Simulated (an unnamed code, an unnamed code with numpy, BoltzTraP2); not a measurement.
# Band extrema and thermoelectric coefficients of SrTlI3 (invented, perovskite type), part 3 of 4

How do electrons and holes move in SrTlI3 (invented, perovskite type)? Find the band edges, their curvature and the transport coefficients against doping.

unnamed code; DFT PBEsol, scalar-relativistic, plane waves, PAW.

So far, gap on the ground-state mesh (eV): step 2 (a first look on a coarse mesh) 2.40; step 3 (relaxing cell and atoms, smearing width 0.02 eV) 2.47; step 9 (k-mesh 6×6×6, smearing width 0.01 eV, other band count) 2.47.

## (10) Boltzmann transport at constant relaxation time

Boltzmann transport with one relaxation time: doping only moves the chemical potential, and τ drops out of the Seebeck and Hall coefficients.

This step: DFT PBEsol, scalar-relativistic, plane waves, PAW (unnamed code with numpy post-processing).

Numbers from this step:

| Quantity | Value |
| --- | --- |
| hole density-of-states mass at 300 K | 6.55 m_e, all valleys |
| electron density-of-states mass at 300 K | 1.24 m_e, all valleys; rough where light |
| gap used | 2.47 eV |

Rigid bands, constant relaxation time; rows that the mesh does not resolve are left out; x, y and z agree. Transport, by row, the first 40 of 48 rows:

```
T (K)  doping (cm^-3, + holes)  mu - E_VBM (eV)  S x (uV/K)  sigma/tau x (1/(Ω m s))  kappa_e/tau x (W/(m K s))  S² sigma/tau x (W/(m K² s))  R_H, B along z (cm³/C)  Lorenz number (1e-8 V²/K²)  conductivity mass (m_e)  minority/majority carriers  mean S with tau ~ 1/DOS (uV/K)
  300                 -1.00e21            2.666       -76.9                  3.51e19                    2.26e14                      2.07e11                -0.00471                        2.14                    0.803                    6.80e-46                            -3.6
  300                 -3.00e20            2.586      -103.2                  1.28e19                    1.00e14                      1.36e11                 -0.0194                        2.62                    0.661                    5.10e-44                           -16.7
  300                 -1.00e20            2.522      -147.5                  4.70e18                    3.26e13                      1.02e11                  -0.061                        2.32                      0.6                    1.80e-42                           -88.6
  300                 -3.00e19            2.474        -233                  1.44e18                    9.07e12                      7.84e10                  -0.205                        2.09                    0.585                    3.80e-41                          -179.3
  300                 -1.00e19            2.441      -322.6                  4.84e17                    2.93e12                      5.04e10                  -0.616                        2.02                    0.582                    4.20e-40                          -269.4
  300                 -3.00e18            2.408      -424.5                  1.45e17                    8.70e11                      2.62e10                   -2.05                        1.99                    0.581                    5.00e-39                          -371.5
  300                 -1.00e18            2.379      -518.7                  4.85e16                    2.89e11                      1.30e10                   -6.16                        1.99                    0.581                    4.60e-38                          -465.7
  300                 -1.00e17            2.319      -716.9                  4.85e15                    2.89e10                       2.49e9                   -61.6                        1.98                    0.581                    4.70e-36                          -663.9
  300                  1.00e17           0.2157       893.7                  1.92e15                     8.20e9                       1.54e9                    50.5                        1.42                     1.47                    4.70e-36                           886.5
  300                  1.00e18           0.1561       695.2                  1.92e16                    8.20e10                       9.29e9                    5.05                        1.42                     1.47                    4.70e-38                           688.1
  300                  3.00e18           0.1277       600.6                  5.77e16                    2.46e11                      2.08e10                    1.68                        1.42                     1.47                    5.20e-39                           593.5
  300                  1.00e19           0.0964       496.8                  1.92e17                    8.22e11                      4.74e10                   0.505                        1.43                     1.47                    4.60e-40                           489.7
  300                  3.00e19           0.0674       402.2                  5.76e17                    2.48e12                      9.32e10                   0.168                        1.43                     1.47                    5.00e-41                           395.2
  300                  1.00e20           0.0342       298.5                  1.92e18                    8.40e12                      1.71e11                  0.0506                        1.46                     1.47                    4.20e-42                           291.8
  300                  3.00e20         -3.00e-4       204.3                  5.71e18                    2.64e13                      2.38e11                   0.017                        1.54                     1.48                    3.70e-43                           198.4
  300                  1.00e21          -0.0552       105.7                  1.84e19                    9.85e13                      2.06e11                 0.00524                        1.78                     1.53                    1.30e-44                           101.3
  600                 -1.00e21            2.642        -115                  3.06e19                    2.99e14                      4.04e11                 -0.0045                        1.63                    0.922                    5.80e-23                             -31
  600                 -3.00e20            2.544      -185.9                  1.09e19                    1.26e14                      3.77e11                 -0.0183                        1.92                    0.775                    1.30e-21                           -82.9
  600                 -1.00e20             2.47      -260.3                  3.92e18                    4.73e13                      2.65e11                  -0.058                        2.01                     0.72                    1.60e-20                          -162.6
  600                 -3.00e19            2.401      -355.1                  1.21e18                    1.47e13                      1.53e11                  -0.196                        2.03                    0.699                    2.00e-19                          -260.8
  600                 -1.00e19            2.342      -447.1                  4.07e17                    4.95e12                      8.13e10                  -0.592                        2.03                    0.693                    1.90e-18                          -353.9
  600                 -3.00e18            2.279      -549.9                  1.22e17                    1.49e12                      3.70e10                   -1.98                        2.03                    0.691                    2.20e-17                          -457.1
  600                 -1.00e18            2.221      -644.3                  4.08e16                    4.97e11                      1.69e10                   -5.93                        2.03                     0.69                    2.00e-16                          -551.6
  600                 -1.00e17            2.102      -842.6                  4.08e15                    4.97e10                       2.90e9                   -59.3                        2.03                     0.69                    2.00e-14                          -749.9
  600                  1.00e17           0.4704         950                  1.78e15                    1.39e10                       1.61e9                    52.5                         1.3                     1.58                    2.00e-14                           939.8
  600                  1.00e18           0.3513       751.6                  1.78e16                    1.39e11                      1.01e10                    5.25                         1.3                     1.58                    2.00e-16                           741.3
  600                  3.00e18           0.2945       656.9                  5.35e16                    4.17e11                      2.31e10                    1.75                         1.3                     1.58                    2.20e-17                           646.7
  600                  1.00e19           0.2321       553.1                  1.78e17                    1.39e12                      5.45e10                   0.525                         1.3                     1.58                    2.00e-18                           542.9
  600                  3.00e19           0.1747       458.5                  5.34e17                    4.18e12                      1.12e11                   0.175                        1.31                     1.58                    2.10e-19                           448.2
  600                  1.00e20           0.1105       354.7                  1.78e18                    1.40e13                      2.23e11                  0.0526                        1.32                     1.59                    1.90e-20                           344.3
  600                  3.00e20           0.0481         260                  5.28e18                    4.29e13                      3.57e11                  0.0176                        1.36                      1.6                    1.90e-21                           249.3
  600                  1.00e21          -0.0348       156.8                  1.70e19                    1.51e14                      4.18e11                 0.00535                        1.49                     1.66                    1.10e-22                           144.3
  900                 -1.00e21            2.608      -143.2                  2.61e19                    3.25e14                      5.36e11                -0.00436                        1.38                     1.08                    3.50e-15                             -68
  900                 -3.00e20            2.486      -232.5                  9.03e18                    1.18e14                      4.88e11                 -0.0174                        1.45                    0.936                    5.70e-14                          -139.9
  900                 -1.00e20            2.391      -319.7                  3.17e18                    4.26e13                      3.24e11                 -0.0548                        1.49                    0.889                    5.80e-13                          -224.9
  900                 -3.00e19            2.294      -420.2                  9.71e17                    1.32e13                      1.71e11                  -0.186                        1.51                    0.871                    6.80e-12                          -325.1
  900                 -1.00e19            2.208      -513.9                  3.26e17                    4.43e12                      8.60e10                   -0.56                        1.51                    0.866                    6.20e-11                          -418.8
  900                 -3.00e18            2.114      -617.3                  9.78e16                    1.33e12                      3.73e10                   -1.87                        1.51                    0.864                    6.90e-10                          -522.2
  900                 -1.00e18            2.028      -711.9                  3.26e16                    4.45e11                      1.65e10                   -5.61                        1.51                    0.863                     6.20e-9                          -616.7
  900                 -1.00e17             1.85      -910.3                  3.26e15                    4.45e10                       2.70e9                   -56.1                        1.51                    0.863                     6.20e-7                          -815.1
```

Mean of the diagonal. The Seebeck coefficient by p-type doping:

```
p-type doping (cm^-3)  300 K (μV/K)  600 K (μV/K)  900 K (μV/K)
               1.0e17           894           950           984
               1.0e18           695           752           786
               3.0e18           601           657           691
               1.0e19           497           553           588
               3.0e19           402           458           493
               1.0e20           298           355           389
               3.0e20           204           260           295
               1.0e21           106           157           192
```

The density of states has structure finer than the step of the table below, so its rows give means over 0.2 eV, whole bins alone (the curve runs from -1.5 to 3.96 eV). Peaks (eV: height): -1.48: 22.1, -1.32: 16.6, -0.48: 14.6, -0.40: 19.9, 2.88: 7.59, 3.26: 11.9.

The density of states by energy, zero at the valence-band maximum; means over each step:

```
energy (eV)  density of states (states/eV/cell)
       -1.4                                14.6
       -1.2                                7.66
       -1.0                                7.25
       -0.8                                7.29
       -0.6                                9.58
       -0.4                                13.1
       -0.2                                5.22
        0.0                                2.15
        0.2                                   0
        0.4                                   0
        0.6                                   0
        0.8                                   0
        1.0                                   0
        1.2                                   0
        1.4                                   0
        1.6                                   0
        1.8                                   0
        2.0                                   0
        2.2                                   0
        2.4                              0.0424
        2.6                                1.72
        2.8                                5.31
        3.0                                4.27
        3.2                                7.72
        3.4                                9.46
        3.6                                1.48
        3.8                                   0
```

Settings: bands on 8×8×8 points, 274 star functions (5 a point), sums on 55×55×55; no shift of the gap.

The thermal density-of-states mass of electrons, 1.2 mₑ, differs from 1.1 mₑ from the curvature and the valley count: higher valleys or non-parabolic bands add states within kT.

Measured cost of this study's runs, whether or not they are used above (unnamed code, PBEsol, SrTlI3, 5 atoms, cutoff 420 eV), all on 4 threads of Intel Xeon 6975P-C (Granite Rapids), shared host:

| run | k-mesh | dense mesh | runs | wall time |
| --- | --- | --- | --- | --- |
| SCF | 4×4×4 | – | 1 | 2.6 s |
| cell relaxation | 4×4×4 | – | 1 | 12 s |
| cell relaxation | 6×6×6 | – | 2 | 5.5 to 10 s each |
| SCF, dense-mesh levels and bands, from a saved state | 6×6×6 | 8×8×8 | 1 | 7.1 s |
| SCF and states at listed k-points, from a saved state | 6×6×6 | – | 3 | 4 to 24 s each |

(Part 3 of 4 ends here.)

[Launcher and loader lines and one remark on files are left out of these logs.]

[Logs are printed without paths, hosts, clocks, repeated set-up lines and the standing remarks that a program may print on its own settings, such as how far it seeks lower states.]

[Hosts, paths, dates, database ids (printed as entryN), source tags and the programs' standing remarks are cut or masked in the printed files.]
